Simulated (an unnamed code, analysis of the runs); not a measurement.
# A defect in a wire: (2,2) C nanotube, N in place of one C, part 5 of 5

Aim: how much does this defect scatter, and at which energies?

unnamed code; DFT PBE, plane waves, PAW; relaxation of a wire's period (the session's first sound run).

So far. Step 4 (Relaxation of the scattering region): The largest force component on a free atom ends at 0.033 eV/Å, under the limit of 0.07. N ends nearest to C at 1.47 Å, C at 1.50 Å and C at 1.50 Å. Step 5 (The open system): The transmission at the computed energy nearest the Fermi level is 1.14, with 2 channels a spin open in the lead. The lead's Hamiltonian steps by 17.0 meV, which the program lets pass, though it counts in the error estimate.

## (6) Landauer integrals (continued)

T(E) held rigid; rough near sharp steps of T(E). Table of thermopower at 300 K by shift of the leads' level:

shift of the leads' level (eV), thermopower at 300 K (μV/K) and a bar from the least value:
```
   -1.150          2 ###############
   -1.100          2 ###############
   -1.050          3 ################
   -0.950          6 ################
   -0.900          9 #################
   -0.850         15 #################
   -0.800         24 ###################
   -0.700         67 #########################
   -0.650        103 ##############################
   -0.600         51 #######################
   -0.550       -105 
   -0.450        -56 #######
   -0.400        -36 ##########
   -0.350        -25 ############
   -0.300        -18 #############
   -0.200        -16 #############
   -0.150        -17 #############
   -0.100        -12 #############
   -0.050          6 ################
    0.050          0 ###############
    0.100         -3 ###############
    0.150         -2 ###############
    0.200          0 ###############
    0.300          3 ################
    0.350          5 ################
    0.400          7 ################
    0.450         -3 ###############
    0.550        -22 ############
    0.600         -5 ###############
    0.650          1 ###############
    0.700          1 ###############
    0.800         -2 ###############
    0.850         -3 ###############
    0.900         -4 ###############
    0.950         -4 ###############
    1.050         -3 ###############
    1.100         -2 ###############
    1.150          0 ###############
```

The two levels move by half the bias each and T(E) is held rigid. The current from the zero-bias T(E) by bias:

| bias (V) | current from the zero-bias T(E) (μA) |
| --- | --- |
| 0.000 | 0 |
| 0.100 | 10.7 |
| 0.200 | 21.7 |
| 0.300 | 32.3 |
| 0.400 | 42.3 |
| 0.500 | 51.9 |
| 0.600 | 61.1 |
| 0.700 | 69.7 |
| 0.800 | 77.6 |
| 0.900 | 84.5 |
| 1.000 | 90.8 |
| 1.100 | 97.4 |
| 1.200 | 105 |
| 1.300 | 112 |
| 1.400 | 120 |
| 1.500 | 129 |
| 1.600 | 138 |
| 1.700 | 148 |
| 1.800 | 158 |
| 1.900 | 169 |
| 2.000 | 180 |

By hand, Mott's formula: S = −(π²k²T/3e) d ln T/dE, and π²k²T/3e = 7.33 μV/K × eV at 300 K. The computed T is 1.82 at -0.050 eV and 1.30 at +0.050 eV, so d ln T/dE ≈ -3.34 per eV and S ≈ 24.5 μV/K, against 12.3 from the integrals. The two differ since ln T is not straight over the thermal window.

The thermopower is 12.3 μV/K. The Lorenz ratio is 1.05, where the Wiedemann-Franz law gives 1. Moving the level by up to 0.1 eV either way gives -12 to 12 μV/K.

## (7) The wire at its relaxed period

This step: DFT PBE, plane waves, PAW; channels and complex bands of a perfect wire; changed: scf.occupations = {"method": "methfessel_paxton", "width": 2.0}, scf.max_iter = 75 (unnamed code).

System of this step: (2,2) C nanotube. The cell holds 8 atoms: 8 C. Cell: a = 9.512 Å, b = 9.512 Å, c = 2.582 Å, α = 90.0°, β = 90.0°, γ = 90.0°. Vacuum lies along a and b. The structure's axis is c.

The input of the run on the perfect lead is made doubtful on purpose.

Contents of input.yaml:

```yaml
crystal:
  lattice:
    - [9.512, 0.0, 0.0]
    - [0.0, 9.512, 0.0]
    - [0.0, 0.0, 2.5822925921]
  atoms:
    - { symbol: C, position: [0.622146589, 0.583644674, 0.0] }
    - { symbol: C, position: [0.634852157, 0.438581394, 0.0] }
    - { symbol: C, position: [0.416355326, 0.622146589, 0.5] }
    - { symbol: C, position: [0.561418606, 0.634852157, 0.5] }
    - { symbol: C, position: [0.438581394, 0.365147843, 0.5] }
    - { symbol: C, position: [0.583644674, 0.377853411, 0.5] }
    - { symbol: C, position: [0.365147843, 0.561418606, 0.0] }
    - { symbol: C, position: [0.377853411, 0.416355326, 0.0] }
kpoints:
  mp_grid: { grid: [1, 1, 31] }
scf:
  occupations: { method: methfessel_paxton, width: 2.0 }
  max_iter: 75
hamiltonian:
  xc: pbe
output:
  transmission:
    e_range: [-1.5, 1.5]
    de: 0.05
    kmesh: [1, 1]
    reduced_basis: true
    leads: [[0, 0]]
basis:
  ecutwfc: "340 eV"
```

On the command line:

```console
$ dft run input.yaml --threads 8 --pin off --max-ram 16384MiB --backend cpu --events-out ev --progress --plain --runs-dir out
```

Numbers of over 12 decimals in the logs are rounded to 6 here.

The program printed:

```text
[...]
band count auto-derived: 38 (N_el = 32.0; filled up to band 16; 24 by the electrons, moments and atoms)
[...]
Crystal: 8 atoms, lattice volume = 233.641 Å³
Basis set: ecut = 340 eV, 3311 PW (Γ)
Bands: 38, of which v1, the nominal top of the filled ones, is band 16 counted from 1 (15 counted from 0)
Symmetry: 8 space group operations
[...]
k-points: 16 of 31
[...]
SCF iter   1: F=—  HF=-1998.628611 eV  |F-HF|=—  |Δ(HF+E_count)|=         —  Δρ=6.65e-3  dr2=4.28e-2  ethr=1.77e-3  ⟨swp⟩=11.2  Hψ=3772  notcnv=0
[...]
SCF iter   6: F=-1998.637830 eV  HF=-1998.637830 eV  |F-HF|=5.89e-9  |Δ(HF+E_count)|=   2.91e-7  S|Δr|=    0.00e0  Δρ=3.08e-6  dr2=1.99e-8  ethr=3.13e-10  ⟨swp⟩=17.4  Hψ=4054  notcnv=0
SCF 1 converged in 6 iterations: F = -1998.637830 eV  dr2 = 1.99e-8
[...]
transmission: 4 of 4 steps passed
SCF converged after 6 iterations
Stability not checked: this state was not tested for a lower state beside it, because cold or Methfessel-Paxton smearing, or corrected tetrahedra, fill the levels in a way that the test cannot read (fill_not_monotonic; see scf.lower_state_search)
Free energy (F): -1998.637830 eV
[...]
Internal energy: -1999.085094 eV  (E = F + TS)
E sigma→0 (E₀):  -1998.749646 eV
Entropy (-TS):   0.447264 eV (55.908 meV/atom)
Fermi energy:    -0.993019 eV
Step filling:    the computed levels leave a gap of 0.0919 eV = 0.0 smearing widths at the electron count; against every level under it full and every level over it empty, smearing changes F+E_penalty+E_count by +31.793 meV and its σ→0 estimate by -80.023 meV
[...]
--- Band table (eV; the first three rows and the last of 16) ---
  k-point 0: bands = [... 12 lower, -4.7343, -4.5619, -3.5200, -1.2700, -0.2074, 0.9098, 2.1791, 2.1791, ... 18 higher]
  k-point 1: bands = [... 12 lower, -4.7210, -4.5866, -3.5923, -1.2350, -0.1940, 0.9205, 2.1833, 2.1833, ... 18 higher]
  k-point 2: bands = [... 12 lower, -4.6816, -4.6604, -3.8022, -1.1472, -0.1559, 0.9504, 2.1829, 2.1829, ... 18 higher]
  k-point 15: bands = [... 12 lower, -5.1041, -4.6294, -2.7700, -2.7700, -0.8928, -0.8928, 1.6429, 1.7171, ... 18 higher]
--- Transmission ---
  basis      : 641 plane waves across, 4 finite elements along
  points     : 1, standing for a mesh of 1 x 1
[...]
crystal 0  : C8, at the sites [0, 0], period 2.5823 Å: whole cells are its period
[...]
channels       : 2.000000e0 a spin
[...]
```

Elapsed: 87 s, on 8 threads of Intel Xeon at 2.70GHz, shared host; peak memory 4.4 GiB.

Residual by cycle:

cycle, log10 residual and a bar from the least value:
```
        1       -1.4 ##############################
        2       -2.5 #########################
        3       -4.5 ###############
        4       -4.9 #############
        5       -6.6 #####
        6       -7.7
```

The run finished. A setting was moved off its sound value on purpose, so it serves as a test and not as the result.

The fault put into the input: a smearing of electronvolts (scf.occupations).

The two runs compared:

| quantity | this run | sound run | difference |
| --- | --- | --- | --- |
| energy at zero smearing (eV) | -1998.7 | -1998.7 | -0.0915 |

## (8) Summary of results

* conductance, N in place of one C: 1.36 G₀
* thermopower, N in place of one C: 12.3 μV/K

What this shows: Summed over the computed window, 69 % of the lead's open channels pass the defect; the conductance at 300 K is 1.36 G₀. The energy step of 0.05 eV was too wide for the program's own thermal average, so the values at 300 K come from a linear interpolation of T(E) and are rough where T(E) is steep. Transport is coherent and elastic here: the atoms are frozen, so scattering by vibrations plays no part. The free region is short: held atoms still bear up to 0.4 eV/Å after a relaxation. A cutoff under the files' recommended one was taken to save time; its effect on T(E) was not tested here. A cell with an odd number of electrons ran without spin; a level of the scatterer near the Fermi level could split if spin were allowed.

[Logs are printed without paths, hosts, clocks, repeated set-up lines and the standing remarks that a program may print on its own settings, such as how far it seeks lower states.]

[Hosts, paths, dates, database ids (printed as entryN), source tags and the programs' standing remarks are cut or masked in the printed files.]
